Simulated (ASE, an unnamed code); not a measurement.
# Antifluorite-type Na2S, size series (528 atoms): support functions against a reference, part 2 of 2

Aim: test how closely localised support functions follow the reference on antifluorite-type Na2S, size series (528 atoms), and at what cost. A setting counts as converged where the r.m.s. difference of forces stays under 1 % of the r.m.s. force.

unnamed code; Kohn-Sham DFT, PBE, PAW (set soft_2), plane waves.

The cell: 176 S and 352 Na. Only the Γ point is sampled, in a cell whose shortest periodic width is 13 Å.

So far. Step 11 (Support functions medium, density matrix cut at 20 Å): Forces differ from the reference by 0.38 meV/Å r.m.s., 0.35 % of their size, within a tolerance of 1 %; the energy by -0.73 meV/atom.

### 13. The reference in detail (continued)

Density of states as counts of states in windows of 1 eV (from the Fermi level), total and some projections:

| from (eV) | to (eV) | total | S p | Na s | S s |
| --- | --- | --- | --- | --- | --- |
| -14 | -11 | 0.0 | 0.0 | 0.0 | 0.0 |
| -11 | -10 | 132.4 | 0.0 | 18.8 | 112.9 |
| -10 | -9 | 219.5 | 0.0 | 18.1 | 200.3 |
| -9 | -2 | 0.0 | 0.0 | 0.0 | 0.0 |
| -2 | -1 | 355.7 | 275.9 | 72.0 | 4.3 |
| -1 | 0 | 686.6 | 652.5 | 20.1 | 1.2 |
| 0 | 1 | 13.4 | 13.1 | 0.0 | 0.0 |
| 1 | 2 | 0.0 | 0.0 | 0.0 | 0.0 |
| 2 | 3 | 10.1 | 0.5 | 6.8 | 2.7 |
| 3 | 4 | 48.6 | 4.8 | 14.3 | 3.7 |
| 4 | 5 | 202.5 | 21.5 | 88.8 | 15.0 |

With fixed occupations the program's Fermi level is the highest filled level; weight inside the gap is the broadening of levels at its edges.

Between -26 and -14 eV lie 2111 more states.

The stored curve holds about 3518 of the 4224 electrons; the rest, give or take the few that broadening carries across the Fermi level, lie in deeper levels below its range.

Not all projections were asked for or kept, so they needn't add up to the total.

The levels nearest the highest filled one (over half full), pooled over k-points and spins:

| level less the highest filled one (eV) | occupation |
| --- | --- |
| -0.0582 | 2 |
| -0.053 | 2 |
| -0.0457 | 2 |
| -0.0348 | 2 |
| -0.0124 | 2 |
| 0 | 2 |
| 2.35 | 0 |
| 2.47 | 0 |
| 2.51 | 0 |
| 2.75 | 0 |
| 2.75 | 0 |
| 3.10 | 0 |

Mean Löwdin charges: Na +0.64, S -1.18 e (they miss 0.37 % of the electrons, so they add up to more than the cell's charge). The largest share in the top eV of filled states is S p (97 % of the projected weight), and in the lowest eV of empty states Na s (66 % of the projected weight).

### 14. Structure statistics

Bonds and neighbours are counted at the geometry of the runs.

Density 1.85 g/cm³, 23.31 Å³ an atom.

g(r), total and by pair (bins of 0.1 Å):

| r (Å) | total | Na-Na | Na-S | S-S |
| --- | --- | --- | --- | --- |
| 2.65 | 0.00 | 0.00 | 0.00 | 0.00 |
| 2.75 | 2.88 | 0.00 | 6.48 | 0.00 |
| 2.85 | 8.91 | 0.00 | 20.00 | 0.00 |
| 2.95 | 0.55 | 0.00 | 1.23 | 0.00 |
| 3.05 | 0.01 | 0.00 | 0.02 | 0.00 |
| 3.15 | 0.37 | 0.83 | 0.00 | 0.00 |
| 3.25 | 4.89 | 11.00 | 0.00 | 0.00 |
| 3.35 | 1.67 | 3.76 | 0.00 | 0.00 |
| 3.45 | 0.01 | 0.01 | 0.00 | 0.00 |
| 3.55 | 0.00 | 0.00 | 0.00 | 0.00 |
| 3.65 | 0.00 | 0.00 | 0.00 | 0.00 |
| 3.75 | 0.00 | 0.00 | 0.00 | 0.00 |
| 3.85 | 0.00 | 0.00 | 0.00 | 0.00 |
| 3.95 | 0.00 | 0.00 | 0.00 | 0.00 |
| 4.05 | 0.00 | 0.00 | 0.00 | 0.00 |
| 4.15 | 0.00 | 0.00 | 0.00 | 0.00 |
| 4.25 | 0.00 | 0.00 | 0.00 | 0.00 |
| 4.35 | 0.00 | 0.00 | 0.00 | 0.00 |
| 4.45 | 0.03 | 0.03 | 0.00 | 0.13 |
| 4.55 | 2.87 | 4.33 | 0.00 | 8.52 |
| 4.65 | 7.16 | 10.70 | 0.00 | 21.60 |
| 4.75 | 0.35 | 0.54 | 0.00 | 1.02 |
| 4.85 | 0.00 | 0.00 | 0.00 | 0.00 |
| 4.95 | 0.00 | 0.00 | 0.00 | 0.00 |
| 5.05 | 0.00 | 0.00 | 0.00 | 0.00 |
| 5.15 | 0.00 | 0.00 | 0.00 | 0.00 |
| 5.25 | 0.03 | 0.00 | 0.06 | 0.00 |
| 5.35 | 2.97 | 0.00 | 6.69 | 0.00 |
| 5.45 | 6.71 | 0.01 | 15.10 | 0.00 |
| 5.55 | 0.59 | 0.46 | 0.87 | 0.00 |
| 5.65 | 2.29 | 5.15 | 0.00 | 0.00 |
| 5.75 | 0.58 | 1.31 | 0.00 | 0.00 |
| 5.85 | 0.00 | 0.01 | 0.00 | 0.00 |
| 5.95 | 0.00 | 0.00 | 0.00 | 0.00 |
| 6.05 | 0.00 | 0.00 | 0.00 | 0.00 |
| 6.15 | 0.00 | 0.00 | 0.00 | 0.00 |
| 6.25 | 0.00 | 0.00 | 0.00 | 0.00 |
| 6.35 | 0.00 | 0.01 | 0.00 | 0.00 |
| 6.45 | 0.45 | 0.64 | 0.00 | 1.48 |
| 6.55 | 1.94 | 2.94 | 0.00 | 5.72 |
| 6.65 | 0.21 | 0.31 | 0.00 | 0.60 |
| 6.75 | 0.00 | 0.00 | 0.00 | 0.00 |
| 6.85 | 0.00 | 0.00 | 0.00 | 0.00 |
| 6.95 | 0.00 | 0.00 | 0.01 | 0.00 |

Bonds by pair of elements; cutoffs follow the first minimum of g(r), held within bounds set by covalent radii, and pairs that aren't listed don't count as bonded:

| pair A-B | cutoff (Å) | bonds | mean length (Å) | spread (Å) | shortest (Å) | B about A | A about B |
| --- | --- | --- | --- | --- | --- | --- | --- |
| Na-S | 3.33 | 1408 | 2.83 | 0.042 | 2.70 | 4 | 8 |

How many atoms have how many bonded neighbours:

| element | mean | 4 | 8 |
| --- | --- | --- | --- |
| Na | 4 | 352 | 0 |
| S | 8 | 0 | 176 |

First main peaks of g(r), for some of the pairs, lie near 3.27 Å (Na-Na), 2.83 Å (Na-S) and 4.62 Å (S-S). By these cutoffs all Na atoms have 4 and all S atoms have 8 bonded neighbours.

A closer look about Na11, picked at random: 11 atoms, nearest first, numbered in the order of the input, with positions taken from that point.

| atom | x | y | z | distance (Å) | bonds | Löwdin charge (e) | Fx | Fy | Fz (eV/Å) |
| --- | --- | --- | --- | --- | --- | --- | --- | --- | --- |
| Na11 | 0.00 | 0.00 | 0.00 | 0.00 | 4 | 0.64 | -0.047 | 0.018 | -0.066 |
| S10 | -1.61 | -1.59 | -1.66 | 2.81 | 8 | -1.18 | -0.102 | -0.139 | -0.022 |
| S268 | 1.63 | -1.66 | 1.60 | 2.82 | 8 | -1.18 | -0.033 | 0.038 | 0.005 |
| S139 | -1.69 | 1.60 | 1.60 | 2.83 | 8 | -1.18 | 0.216 | 0.032 | 0.023 |
| S397 | 1.65 | 1.66 | -1.68 | 2.88 | 8 | -1.18 | -0.180 | -0.160 | 0.122 |
| Na3 | -0.02 | -0.02 | 3.22 | 3.22 | 4 | 0.64 | 0.059 | 0.070 | 0.042 |
| Na273 | 3.24 | -0.01 | -0.05 | 3.24 | 4 | 0.64 | 0.040 | 0.008 | -0.005 |
| Na138 | 0.03 | 3.24 | 0.02 | 3.24 | 4 | 0.64 | -0.096 | 0.070 | -0.085 |
| Na6 | 0.02 | -3.28 | -0.02 | 3.28 | 4 | 0.63 | -0.117 | 0.002 | -0.010 |
| Na123 | 0.01 | 0.04 | -3.28 | 3.28 | 4 | 0.64 | -0.040 | -0.039 | -0.003 |
| Na9 | -3.31 | -0.02 | -0.04 | 3.31 | 4 | 0.64 | 0.040 | 0.061 | -0.031 |

The column of bonds counts only the pairs Na-S within 3.33 Å; other neighbours, such as metal atoms beside each other in a compound, aren't counted, and periodic images can show an atom twice.

### 15. Outcome

- free energy per atom: -1292.7092 eV/atom
- density: 1.853 g/cm³
- pressure: 0.4333 GPa
- r.m.s. force component: 0.1067 eV/Å
- gap (highest filled to lowest empty level): 2.352 eV
- wall time of the 8 DFT runs: 73 s

Against plane waves at 420 eV, the forces differ by 0.38 meV/Å (0.36 %) with support functions medium, and by 0.063 meV/Å in the closest run (support functions high). Differences between support functions and plane waves include what basis error the plane-wave run still has. As the density matrix cut goes from 12 to 20 Å, the force difference goes from 0.38 to 0.38 meV/Å, and the time from 7.7 s to 7.8 s.

Between filled and empty levels lie 2.35 eV at Γ alone; the mesh holds the band edges only if they fold onto it, so the gap at this level can be narrower or closed, while semilocal functionals tend to narrow gaps against experiment. By these cutoffs all Na atoms have 4 and all S atoms have 8 bonded neighbours.

**Limits.** The geometry was built by rule, was displaced at random and isn't relaxed at this level: its force components are 0.11 eV/Å r.m.s.

Measured cost of this study's runs, whether or not they are used above (unnamed code, Na2S, 528 atoms), on shared hosts:

| run | level | k-mesh | cutoff | hardware | runs | wall time |
| --- | --- | --- | --- | --- | --- | --- |
| SCF and DOS | PBE | 1×1×1 | 420 eV | 1 × NVIDIA GB200 with 32 threads of Arm Neoverse V2 | 1 | 15 s |
| SCF | PBE, low-accuracy support functions | 1×1×1 | 420 eV | 1 × NVIDIA GB200 with 32 threads of Arm Neoverse V2 | 1 | 7.8 s |
| SCF | PBE, medium-accuracy support functions | 1×1×1 | 420 eV | 1 × NVIDIA GB200 with 32 threads of Arm Neoverse V2 | 4 | 7.7 to 7.8 s each |
| SCF | PBE, high-accuracy support functions | 1×1×1 | 420 eV | 1 × NVIDIA GB200 with 32 threads of Arm Neoverse V2 | 1 | 16 s |
| SCF (ended with an error) | PBE, medium-accuracy support functions | – | – | 32 threads of Arm Neoverse V2 | 1 | 0.03 s |
| SCF (ended with an error) | PBE, medium-accuracy support functions | 1×1×1 | 420 eV | 1 × NVIDIA GB200 with 32 threads of Arm Neoverse V2 | 2 | 1.8 to 2.8 s each |

[Hosts, paths, dates, database ids (printed as entryN), source tags and the programs' standing remarks are cut or masked in the printed files.]
